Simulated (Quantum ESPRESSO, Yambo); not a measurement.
An input for Quantum ESPRESSO 7.5 (NiSeS (1T monolayer (Janus))):

```
&control
  calculation = 'scf'
  prefix = 'x'
  outdir = 'o'
  pseudo_dir = 'pseudo'
/
&system
  ibrav = 0
  nat = 3
  ntyp = 3
  ecutwfc = 104.0
  nbnd = 29
  force_symmorphic = .true.
/
&electrons
  conv_thr = 1e-10
  electron_maxstep = 80
  mixing_beta = 0.5
/
ATOMIC_SPECIES
  Ni 58.693 Ni.upf
  S 32.06 S.upf
  Se 78.971 Se.upf
CELL_PARAMETERS angstrom
  3.4439091558 0.0000000001 0.0000000000
  -1.7219545779 2.9825128172 0.0000000000
  0.0000000000 0.0000000000 15.0000000000
ATOMIC_POSITIONS crystal
  Ni 0.0000000000 0.0000000000 0.5035395504
  S 0.3333333333 0.6666666667 0.5784614104
  Se 0.6666666667 0.3333333333 0.4179990392
K_POINTS automatic
  12 12 1 0 0 0
```

```sh
OMP_NUM_THREADS=1 mpirun -n 4 pw.x -nk 4 -in pw.in > pw.out
```

Estimate wall time and host memory on 4 MPI ranks of Arm Neoverse V1, shared host.

It took 70 s; on shared hardware allow 35 s to 2.3 min. Peak host memory was 0.83 GiB.

[Paths, hosts, dates, memory and timing lines, banners, echoed tables and standing remarks are left out of the program output.]

[Logs are printed without paths, hosts, clocks, repeated set-up lines and the standing remarks that a program may print on its own settings, such as how far it seeks lower states.]

[Runs of the session that timed out or met a known fault of the program may be left out.]

[Hosts, paths, dates, database ids (printed as entryN), source tags and the programs' standing remarks are cut or masked in the printed files.]
